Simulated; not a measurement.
**Be3N2 (R3m): the gap under strain at three levels**

Aim: how the gap of Be3N2 (R3m) follows strain, by a semilocal functional, a hybrid and G0W0.

Main program and level: unnamed code; a semilocal functional, HSE06 and G0W0, plane waves, PAW.

## Step 1: The starting structure

Symmetry: R3m, No. 160, trigonal system. The conventional cell has a = 2.840 Å, b = 2.840 Å, c = 14.599 Å, α = 90.00°, β = 90.00°, γ = 120.00°. Nearest to Be lie 3 N at 1.65 Å. Nearest to Be lie 4 N at 1.66 to 1.84 Å. Nearest to Be lie 4 N at 1.68 to 1.78 Å. N has 5 Be at 1.65 to 1.68 Å nearest. Nearest to N lie 6 Be at 1.78 to 1.84 Å. Farther neighbours and most contacts between anions are not listed.

The start is the Materials Project's (PBE, PBE+U or r2SCAN) relaxed structure.

## Step 2: Unstrained: relaxing the ions

A relaxation at this level of theory: leftover forces would pass straight into the levels.

This step: DFT, LDA, plane waves, PAW; PAW set soft_1.

File input.yaml:

```yaml
crystal:
  lattice:
    - [1.4198050555, 0.819724831, 4.8662156628]
    - [-1.4198050555, 0.819724831, 4.8662156628]
    - [0.0, -1.639449662, 4.8662156628]
  atoms:
    - { symbol: Be, position: [0.85900108, 0.85900108, 0.85900108] }
    - { symbol: Be, position: [0.31769456, 0.31769456, 0.31769456] }
    - { symbol: Be, position: [0.08880677, 0.08880677, 0.08880677] }
    - { symbol: "N", position: [0.20416268, 0.20416268, 0.20416268] }
    - { symbol: "N", position: [0.70843491, 0.70843491, 0.70843491] }
kpoints:
  mp_grid: { grid: [8, 8, 8] }
hamiltonian:
  xc: lda
  pseudopotentials: { kind: paw, paw: { folder: soft_1 }, xc_functional: pbe }
scf:
  occupations: { method: fermi_dirac, width: 0.02 }
relax:
  f_tol: 0.01
```

On the command line:

```console
$ dft run input.yaml --threads 3 --pin off --max-ram 92160MiB --backend cuda --events-out ev --progress --plain --runs-dir out --devices 1 --max-vram 13GiB
```

Numbers of over 12 decimals in the logs are rounded to 6 here.

The program printed:

```text
basis.fft_grid_basis auto: the FFT boxes are laid along the combinations [[1, 0, -1], [0, 1, -1], [0, 0, 1]] of the cell's own vectors, 2.840, 2.840 and 5.135 Å long. The dense box has 20×20×36 points. Along the cell's own vectors, as sized, it would have 36×36×36, 3.24 times as many. Of the 6 symmetry operations that the crystal satisfies within crystal.symmetry.tolerance (time reversal apart; of a slab, those that  [...]
GPUs: using 1 of 1 available (devices: 1).
Engine: dft, x86_64-unknown-linux-gnu
Pseudopotentials: kind: paw
Pseudopotential: Be, paw, valence charge 2, recommended cutoff 420 eV (normal), soft_1/Be.paw
Pseudopotential: N, paw, valence charge 5, recommended cutoff 420 eV (normal), soft_1/N.paw
Functional definition: SPW92
  exchange = slater_x
  correlation = pw_c
device memory: the entry about to start is reckoned to put 1.2 GiB on a device that reports 58.2 GiB free (of which the cap on the GPU budget leaves the run 13.0 GiB)
GPU FFT provider: cuFFT
GPU libraries: cuBLAS 13.8.2, cuFFT 12.4.0, cuSOLVER 12.3.4
Crystal: 5 atoms, lattice volume = 33.981 Å³
Basis set: ecut = 420 eV, 671 PW (Γ), FFT grids on a1−a3, a2−a3, a3
Bands: 13, of which v1, the nominal top of the filled ones, is band 8 counted from 1 (7 counted from 0)
Symmetry: 6 space group operations
Space group: R3m (ITA 160), of the structure as read, at distance tolerance 3.2e-5 Å
k-points: 65 of 512 (time reversal used)
Non-local potential: Be, projectors of the file, l = 0: 2, l = 1: 2, l = 2: 1
Non-local potential: N, projectors of the file, l = 0: 2, l = 1: 2, l = 2: 1
PAW form: soft (Blöchl's): semilocal exchange-correlation on the pseudo side does not see the compensation charge
PAW frozen core: Be, regenerated for the run's functional, and the local potential with it (the file was generated under x = pbe(κ = 0.804, μ = 0.219515), c = pbe(β = 0.066725))
PAW frozen core: N, regenerated for the run's functional, and the local potential with it (the file was generated under x = pbe(κ = 0.804, μ = 0.219515), c = pbe(β = 0.066725))
PAW one-centre angular grid: Be, 110 points (default); XC on 64 Gauss nodes
PAW one-centre angular grid: N, 110 points (default); XC on 64 Gauss nodes
Initial density: superposition of atomic densities (chi_scale 0.1, normalization cell, long waves kept (reshape's long-wave potential 0.01 eV rms))
Initial wavefunctions: pseudopotential atomic-orbital guess
GPU buffer pool allocated for 14400 grid points (all kernels)
GPU transforms: local potential and band sums: pruned to the plane-wave sphere, on 20×20×36
Functional: x = slater, c = lda
SCF iter   1: F=—  HF=-1020.105212 eV  |F-HF|=—  |Δ(HF+E_count)|=         —  Δρ=1.20e-1  dr2=5.70e0  ethr=3.10e-3  ⟨swp⟩=6.1  Hψ=5155  notcnv=0
preconditioner: auto → none  [insulator: Δε(μ)=4.431 eV  Ē_g=15.783 eV  σ=0.020 eV  W_gap=1.00  n_scr=2 (ndim 8)  ℏωp=25.5 eV  f_vac=0.000  D(μ)=0.00/eV (n_scr^D=0)  ε∞_Penn≈3.6]
SCF iter   2: F=—  HF=-1018.337135 eV  |F-HF|=—  |Δ(HF+E_count)|=    1.77e0  Δρ=3.38e-2  dr2=2.56e-1  ethr=3.10e-3  ⟨swp⟩=2.5  Hψ=2172  notcnv=0  defer=65
SCF iter   3: F=—  HF=-1018.280072 eV  |F-HF|=—  |Δ(HF+E_count)|=   5.71e-2  Δρ=1.23e-2  dr2=3.21e-2  ethr=1.60e-3  ⟨swp⟩=1.2  Hψ=1375  notcnv=0  defer=65
SCF iter   4: F=—  HF=-1018.274869 eV  |F-HF|=—  |Δ(HF+E_count)|=   5.20e-3  Δρ=1.07e-3  dr2=1.10e-3  ethr=2.01e-4  ⟨swp⟩=3.0  Hψ=1383  notcnv=0  defer=65
SCF iter   5: F=—  HF=-1018.274551 eV  |F-HF|=—  |Δ(HF+E_count)|=   3.18e-4  Δρ=3.51e-4  dr2=4.59e-5  ethr=6.90e-6  ⟨swp⟩=2.2  Hψ=1432  notcnv=0  defer=65
SCF iter   6: F=-1018.274539 eV  HF=-1018.274540 eV  |F-HF|=6.86e-7  |Δ(HF+E_count)|=   1.08e-5  Δρ=9.36e-5  dr2=1.57e-6  ethr=1.56e-8  ⟨swp⟩=5.0  Hψ=2856  notcnv=0
SCF 1 converged in 6 iterations: F = -1018.274539 eV  dr2 = 1.57e-6
[...]
relax step   1: F+E_penalty+E_count = -1018.27453907 eV  Δ(F+E_penalty+E_count) = +0.000e0 eV  max|allowed force component| = 4.544e-2 eV/Å  Δτ_max = 0.0000 Å  (6 SCF iters, dr2 threshold 2.50e-6 eV, accepted)
[...]
relax step   2: F+E_penalty+E_count = -1018.27464440 eV  Δ(F+E_penalty+E_count) = -1.053e-4 eV  max|allowed force component| = 2.327e-2 eV/Å  Δτ_max = 0.0011 Å  (6 SCF iters, dr2 threshold 1.29e-7 eV, accepted)
[...]
relax step   3: F+E_penalty+E_count = -1018.27467377 eV  Δ(F+E_penalty+E_count) = -2.937e-5 eV  max|allowed force component| = 6.699e-3 eV/Å  Δτ_max = 0.0008 Å  (6 SCF iters, accepted)
SCF converged after 6 iterations
Free energy (F): -1018.274674 eV
Harris-Foulkes:  -1018.274674 eV  (|F-HF|=5.68e-13)
Internal energy: -1018.274674 eV  (E = F + TS)
E sigma→0 (E₀):  -1018.274674 eV
Fermi energy:    9.064575 eV
--- Per-component energies (eV) ---
  E_band       = 25.246669
  E_kinetic    = 328.392704
  E_local      = -382.686541  (includes V_loc(G=0)·N_el)
  E_nonlocal   = 84.315781
  E_hartree    = 129.272882
  E_xc         = -180.535632
  E_vxc        = -215.098140  (∫ρ·V_xc dr)
  E_paw        = -402.145550  (= ΣΔE_a)
  E_vpaw       = -48.224555  (= ΣTr[D̂ρ^β])
  E_aug_tail   = 0.001666  (compensation charges beyond the density's cutoff)
  E_ewald      = -595.140933
  E_core_change = 0.250949  (= ΣΔE_core)
  E_smearing   = -0.000000  (= −TS)
  E_closure    = -0.000000  (closes the sum)
  Σ components = -1018.274674   (vs F -1018.274674, Δ=0.00e0)
--- Forces (eV/Å), atoms counted from 1 ---
  atom   1  Be     0.00000000    -0.00000000    -0.00669897
  atom   2  Be     0.00000000     0.00000000    -0.00113740
  atom   3  Be     0.00000000     0.00000000     0.00319776
  atom   4  N      0.00000000    -0.00000000     0.00279063
  atom   5  N      0.00000000     0.00000000     0.00184887
  max |Σ_I F_I| component: 8.92e-7 eV/Å
--- Relaxed structure (3 steps of the walk, 3 accepted, 0 SCFs on fresh bases) ---
  F+E_penalty+E_count = -1018.27467377 eV   max|allowed force component| = 6.699e-3 eV/Å
  atoms:
    - { symbol: Be, position: [0.859010, 0.859010, 0.859010] }
    - { symbol: Be, position: [0.317570, 0.317570, 0.317570] }
    - { symbol: Be, position: [0.088903, 0.088903, 0.088903] }
    - { symbol: N, position: [0.204067, 0.204067, 0.204067] }
    - { symbol: N, position: [0.708549, 0.708549, 0.708549] }
```

Run time: 7.2 s. Hardware: 1 × NVIDIA H100 80GB HBM3 (shared by 6 runs) with 3 threads of AMD EPYC 7R13 (Zen 3), shared host; peak memory 0.91 GiB.

No atom moved by 0.005 Å in the relaxation.

## Step 3: Unstrained: LDA

File input.yaml:

```yaml
crystal:
  lattice:
    - [1.4198050555, 0.819724831, 4.8662156628]
    - [-1.4198050555, 0.819724831, 4.8662156628]
    - [0.0, -1.639449662, 4.8662156628]
  atoms:
    - { symbol: Be, position: [0.8590101573, 0.8590101573, 0.8590101573] }
    - { symbol: Be, position: [0.3175702422, 0.3175702422, 0.3175702422] }
    - { symbol: Be, position: [0.0889033764, 0.0889033764, 0.0889033764] }
    - { symbol: "N", position: [0.2040672454, 0.2040672454, 0.2040672454] }
    - { symbol: "N", position: [0.7085489787, 0.7085489787, 0.7085489787] }
kpoints:
  mp_grid: { grid: [10, 10, 10] }
  band_path:
    path:
      - [0.0, 0.0, 0.0]
      - [-0.5, -0.5, -0.5]
      - [-0.5, -0.1855841, -0.8144159]
      - [-0.1855841, 0.1855841, -0.5]
      - [0.0, 0.0, -0.5]
      - [0.0, 0.34279205, -0.34279205]
      - [-0.34279205, 0.0, -0.65720795]
      - [-0.5, 0.0, -0.5]
    npoints: 1
hamiltonian:
  xc: lda
  pseudopotentials: { kind: paw, paw: { folder: soft_1 }, xc_functional: pbe }
scf:
  occupations: { method: fermi_dirac, width: 0.02 }
  n_extra_bands: 5
output:
  eigenvalues: true
  forces: true
  stress: true
```

The program printed:

```text
[...]
GPUs: using 1 of 1 available (devices: 1).
[...]
GPU FFT provider: cuFFT
GPU libraries: cuBLAS 13.8.2, cuFFT 12.4.0, cuSOLVER 12.3.4
Crystal: 5 atoms, lattice volume = 33.981 Å³
Basis set: ecut = 420 eV, 671 PW (Γ), FFT grids on a1−a3, a2−a3, a3
Bands: 13, of which v1, the nominal top of the filled ones, is band 8 counted from 1 (7 counted from 0)
Symmetry: 6 space group operations
[...]
k-points: 116 of 1000 (time reversal used)
[...]
GPU buffer pool allocated for 14400 grid points (all kernels)
[...]
SCF iter   1: F=—  HF=-1020.108900 eV  |F-HF|=—  |Δ(HF+E_count)|=         —  Δρ=1.20e-1  dr2=5.71e0  ethr=3.10e-3  ⟨swp⟩=6.1  Hψ=9165  notcnv=0
[...]
SCF iter   7: F=-1018.274816 eV  HF=-1018.274816 eV  |F-HF|=7.49e-9  |Δ(HF+E_count)|=   2.48e-7  Δρ=1.53e-5  dr2=3.28e-8  ethr=6.25e-10  ⟨swp⟩=9.9  Hψ=8143  notcnv=0
SCF 1 converged in 7 iterations: F = -1018.274816 eV  dr2 = 3.28e-8
[...]
NSCF: frozen V_eff on 8 k-points
SCF converged after 7 iterations
Free energy (F): -1018.274816 eV
[...]
Internal energy: -1018.274816 eV  (E = F + TS)
E sigma→0 (E₀):  -1018.274816 eV
Fermi energy:    9.066609 eV
[...]
--- Forces (eV/Å), atoms counted from 1 ---
  atom   1  Be     0.00000000    -0.00000000    -0.00667165
  atom   2  Be    -0.00000000     0.00000000    -0.00120936
  atom   3  Be     0.00000000     0.00000000     0.00339919
  atom   4  N      0.00000000    -0.00000000     0.00276180
  atom   5  N     -0.00000000     0.00000000     0.00172977
  max |Σ_I F_I| component: 9.74e-6 eV/Å
--- Stress (GPa, compression-positive) ---
       -7.470439       0.000000       0.000000
        0.000000      -7.470439      -0.000000
       -0.000000      -0.000000      -7.488005
  P = ⅓ Tr σ = -7.4763 GPa (-74.763 kbar)
--- Band table (eV; the first three rows and the last of 116) ---
  k-point 0: bands = [... 4 lower, 6.5208, 7.2601, 7.7143, 7.7143, 13.8217, 15.4997, 15.8914, 15.8914, ... 1 higher]
  k-point 1: bands = [... 4 lower, 6.2961, 7.0292, 7.2168, 7.4503, 14.1958, 15.5268, 16.0915, 16.3568, ... 1 higher]
  k-point 2: bands = [... 4 lower, 5.6436, 5.7762, 6.8460, 6.9048, 14.6445, 15.0888, 16.9766, 17.4320, ... 1 higher]
  k-point 115: bands = [... 4 lower, 6.7444, 6.7444, 7.3667, 7.3667, 14.7054, 16.4931, 16.6578, 16.6578, ... 1 higher]
```

It took 8.5 s on 1 × NVIDIA H100 80GB HBM3 (shared by 6 runs) with 3 threads; peak memory 0.88 GiB; 6.4 s of CPU time.

This step gave:

```yaml
pressure: -7.476 GPa
gap: 2.704 eV
valence_top_at: Γ
conduction_bottom_at: F
least_direct_gap: 3.765 eV
```

The gap is indirect, with the least direct gap 1.06 eV higher. The pressure of -7 GPa says that this functional would shrink the cell; it is kept.

## Step 4: Unstrained: G0W0

Now the one-shot GW correction: screening in the RPA, then the self-energy of the levels asked for. This step takes PAW set soft_1 files.

This step: G0W0 on LDA, plane waves, PAW; PAW set soft_1.

input.yaml, the sections that differ from step 3:

```yaml
kpoints:
  mp_grid: { grid: [6, 6, 6] }
scf:
  occupations: { method: fixed }
gw:
  n_empty_bands: 127
  ecut_chi: 140
  qp_bands: [v2, c2]
  qp_kpoints: band_edges
  screening: { model: contour_deformation }
# crystal, hamiltonian: as in step 3
# output: removed
```

The program printed:

```text
GPUs: using 1 of 1 available (devices: 1).
[...]
GPU FFT provider: cuFFT
GPU libraries: cuBLAS 13.8.2, cuFFT 12.4.0, cuSOLVER 12.3.4
Crystal: 5 atoms, lattice volume = 33.981 Å³
Basis set: ecut = 420 eV, 671 PW (Γ)
Bands: 13, of which v1, the nominal top of the filled ones, is band 8 counted from 1 (7 counted from 0)
Symmetry: 6 space group operations
[...]
k-points: 32 of 216 (time reversal used)
[...]
GPU buffer pool allocated for 46656 grid points (all kernels)
[...]
SCF iter   1: F=—  HF=-1020.107670 eV  |F-HF|=—  |Δ(HF+E_count)|=         —  Δρ=1.20e-1  dr2=5.71e0  ethr=3.10e-3  ⟨swp⟩=5.0  Hψ=2235  notcnv=0  defer=90
[...]
SCF iter   9: F=-1018.272645 eV  HF=-1018.272645 eV  |F-HF|=2.07e-10  |Δ(HF+E_count)|=   4.31e-8  Δρ=3.06e-6  dr2=1.53e-9  ethr=6.25e-10  ⟨swp⟩=6.9  Hψ=1750  notcnv=0
SCF 1 converged in 9 iterations: F = -1018.272645 eV  dr2 = 1.53e-9
[...]
NSCF: frozen V_eff on 32 k-points, pencils in batches of 32, up to order 52
[...]
G₀W₀ screening: q 1/32
[... further progress lines ...]
[...]
SCF converged after 9 iterations
Free energy (F): -1018.272645 eV
[...]
Internal energy: -1018.272645 eV  (E = F + TS)
E sigma→0 (E₀):  -1018.272645 eV
Fermi energy:    7.715063 eV
[...]
--- Band table (eV; the first three rows and the last of 32) ---
  k-point 0: bands = [... 4 lower, 6.5220, 7.2610, 7.7151, 7.7151, 13.8222, 15.4999, 15.8913, 15.8913, ... 1 higher]
  k-point 1: bands = [... 4 lower, 5.9657, 6.1443, 7.0317, 7.0650, 14.5873, 15.1902, 16.7063, 17.0453, ... 1 higher]
  k-point 2: bands = [... 4 lower, 3.7447, 5.0835, 6.0391, 6.1029, 13.8313, 14.8533, 17.5274, 17.8440, ... 1 higher]
  k-point 31: bands = [... 4 lower, 6.7459, 6.7459, 7.3671, 7.3671, 14.7059, 16.4936, 16.6577, 16.6577, ... 1 higher]
--- G₀W₀: contour deformation, 6 samples at zero and on the imaginary axis and 2 off it, 216 q-points, 127 empty bands' worth ---
  eigenvalues of the whole cell's RPA ε∞ on this k-mesh (on a slab, of 1 + 4πα/V) = 4.4387, 4.4387, 4.8899; static W/v taken at q = 0 is 0.224464
  gw.qp_kpoints: band_edges: 16 of 32 stored k-points solved, in 1 pass; an edge of the gap read off the rows below is read off those points alone
    valence top: of the k-points left out ik 27 came nearest to being solved in a further pass, in band 8 (counted from 1, as in the quasiparticle table): it holds the edge there only if its correction is more favourable than any solved in that band by at least 0.743 eV; those differ by 0.225 eV
    conduction bottom: of the k-points left out ik 25 came nearest to being solved in a further pass, in band 9 (counted from 1, as in the quasiparticle table): it holds the edge there only if its correction is more favourable than any solved in that band by at least 0.563 eV; those differ by 0.365 eV
    ik  band        ε_KS         Σx   Σc(E_QP)       V_xc       Z   E_QP_lin       E_QP  E_QP is
     0     7      7.7151   -22.1464     3.0324   -18.4198  0.7964     7.0175     7.0209  root
     0     8      7.7151   -22.1464     3.0324   -18.4198  0.7964     7.0175     7.0209  root
     0     9     13.8222    -9.6398    -4.7919   -15.3406  0.8112    14.7374    14.7311  root
     0    10     15.4999    -7.5984    -5.0283   -13.7977  0.8211    16.6814    16.6709  root
     1     7      7.0317   -21.4819     2.9273   -17.8725  0.7938     6.3463     6.3497  root
     1     8      7.0650   -21.7253     3.1732   -17.7854  0.7945     6.2937     6.2983  root
     1     9     14.5873    -9.2126    -4.9251   -15.1682  0.8077    15.6267    15.6178  root
     1    10     15.1902    -6.9627    -4.9757   -13.1176  0.8208    16.3806    16.3694  root
[...]
31     7      7.3671   -21.9401     3.1756   -18.0031  0.7951     6.6011     6.6056  root
    31     8      7.3671   -21.9401     3.1756   -18.0031  0.7951     6.6011     6.6056  root
    31     9     14.7059    -9.2833    -5.1749   -15.5544  0.8052    15.8126    15.8022  root
    31    10     16.4936    -9.0014    -5.4028   -15.5712  0.7920    17.6750    17.6606  root
```

Run time: 23 s. Hardware: 1 × NVIDIA H100 80GB HBM3 (shared by 6 runs) with 3 threads; peak memory 1.1 GiB.

This step gave:

- bands summed: 135
- RPA ε∞ on this mesh (eigenvalues): 4.439, 4.439, 4.890
- plane waves in the screening matrix: 129
- q-points in the mesh: 216
- G0W0 gap on the mesh: 4.188 eV
- k of the valence top: 0, 0, 0
- k of the conduction bottom: 0, -0.5, -0.5
- starting gap on the mesh: 2.704 eV
- Z at the valence top: 0.7964
- Z at the conduction bottom: 0.8371
- least direct G0W0 gap on the computed points: 5.272 eV

The gap on the mesh goes from 2.70 eV to 4.19 eV, a correction of +1.48 eV. Between the two edge states, bare exchange in place of the xc potential would open the gap by 8.55 eV, and correlation takes back 7.06 eV.

## Step 5: Unstrained: HSE06

The screened hybrid is the usual rung above semilocal functionals: a quarter of exact exchange, cut off beyond a few ångström.

This step: DFT, HSE06, plane waves, PAW; PAW set soft_1.

Edit input.yaml of step 4 so:

```diff
@@ -13,12 +13,20 @@
   mp_grid: { grid: [6, 6, 6] }
+  band_path:
+    path:
+      - [0.0, 0.0, 0.0]
+      - [-0.5, -0.5, -0.5]
+      - [-0.5, -0.1855841, -0.8144159]
+      - [-0.1855841, 0.1855841, -0.5]
+      - [0.0, 0.0, -0.5]
+      - [0.0, 0.34279205, -0.34279205]
+      - [-0.34279205, 0.0, -0.65720795]
+      - [-0.5, 0.0, -0.5]
+    npoints: 1
 hamiltonian:
-  xc: lda
-  pseudopotentials: { kind: paw, paw: { folder: soft_1 }, xc_functional: pbe }
+  xc: hse06
+  pseudopotentials: { kind: paw, paw: { folder: soft_1 } }
 scf:
   occupations: { method: fixed }
-gw:
-  n_empty_bands: 127
-  ecut_chi: 140
-  qp_bands: [v2, c2]
-  qp_kpoints: band_edges
-  screening: { model: contour_deformation }
+  n_extra_bands: 5
+output:
+  eigenvalues: true
```

The program printed:

```text
[...]
GPUs: using 1 of 1 available (devices: 1).
[...]
davidson cushion auto → on  (no smearing: the cushion is to keep the highest requested band from converging to the state above it; pin scf.eigensolver.cushion to override)
[...]
GPU FFT provider: cuFFT
GPU libraries: cuBLAS 13.8.2, cuFFT 12.4.0, cuSOLVER 12.3.4
Crystal: 5 atoms, lattice volume = 33.981 Å³
Basis set: ecut = 420 eV, 671 PW (Γ), FFT grids on a1−a3, a2−a3, a3
Bands: 13, of which v1, the nominal top of the filled ones, is band 8 counted from 1 (7 counted from 0)
Symmetry: 6 space group operations
[...]
k-points: 32 of 216 (time reversal used)
[...]
GPU buffer pool allocated for 14400 grid points (all kernels)
[...]
SCF iter   1: F=—  HF=-1053.136117 eV  |F-HF|=—  |Δ(HF+E_count)|=         —  Δρ=1.23e-1  dr2=5.96e0  ethr=1.00e-1  ⟨swp⟩=5.2  Hψ=1653  notcnv=0
[...]
hybrid outer 2: dexx = +6.533e-8 eV, tail = 8.45e-8 eV, Δε = 1.27e-3 eV (about 1.50e-4 eV left of the loop's levels)
[...]
hybrid SCF converged: 2 outer / 7 inner (+5 warm-up), last move |dexx| = 6.53e-8 eV, tail = 8.45e-8 eV
Stability not checked: this state was not tested for a lower state beside it, because the functional holds exact exchange (a hybrid, or Hartree-Fock), whose exchange loop this test does not read (fock_operator; see scf.lower_state_search)
Free energy (F): -1051.773596 eV
Frozen-core exchange: fock
[...]
Internal energy: -1051.773596 eV  (E = F + TS)
E sigma→0 (E₀):  -1051.773596 eV
Fermi energy:    7.076500 eV
[...]
--- Band table (eV; the first three rows and the last of 32) ---
  k-point 0: bands = [... 4 lower, 5.8539, 6.6455, 7.0765, 7.0765, 14.6035, 16.4962, 17.0501, 17.0501, ... 1 higher]
  k-point 1: bands = [... 4 lower, 5.2754, 5.3517, 6.3793, 6.4013, 15.4743, 16.2192, 17.8770, 18.3021, ... 1 higher]
  k-point 2: bands = [... 4 lower, 2.7206, 4.3439, 5.2635, 5.4014, 14.6994, 15.8552, 18.7017, 18.9729, ... 1 higher]
  k-point 31: bands = [... 4 lower, 6.1244, 6.1244, 6.6855, 6.6855, 15.6419, 17.5789, 17.8662, 17.8662, ... 1 higher]
```

It took 20 s on 1 × NVIDIA H100 80GB HBM3 (shared by 6 runs) with 3 threads; peak memory 1.5 GiB; 23 s of CPU time.

This step gave:

```yaml
gap: 4.019 eV
valence_top_at: Γ
conduction_bottom_at: F
least_direct_gap: 5.109 eV
exact_exchange_fraction: 0.25
```

The gap stands +1.31 eV against LDA.

[end of part 1 of 4]

[Paths, hosts, dates, memory and timing lines, banners, echoed tables and standing remarks are left out of the program output.]

[Logs are printed without paths, hosts, clocks, repeated set-up lines and the standing remarks that a program may print on its own settings, such as how far it seeks lower states.]

[Runs of the session that timed out or met a known fault of the program may be left out.]

[Cells called generated may have been cut or substituted from an entry of the Crystallography Open Database or the Materials Project.]

[Hosts, paths, dates, database ids (printed as entryN), source tags and the programs' standing remarks are cut or masked in the printed files.]
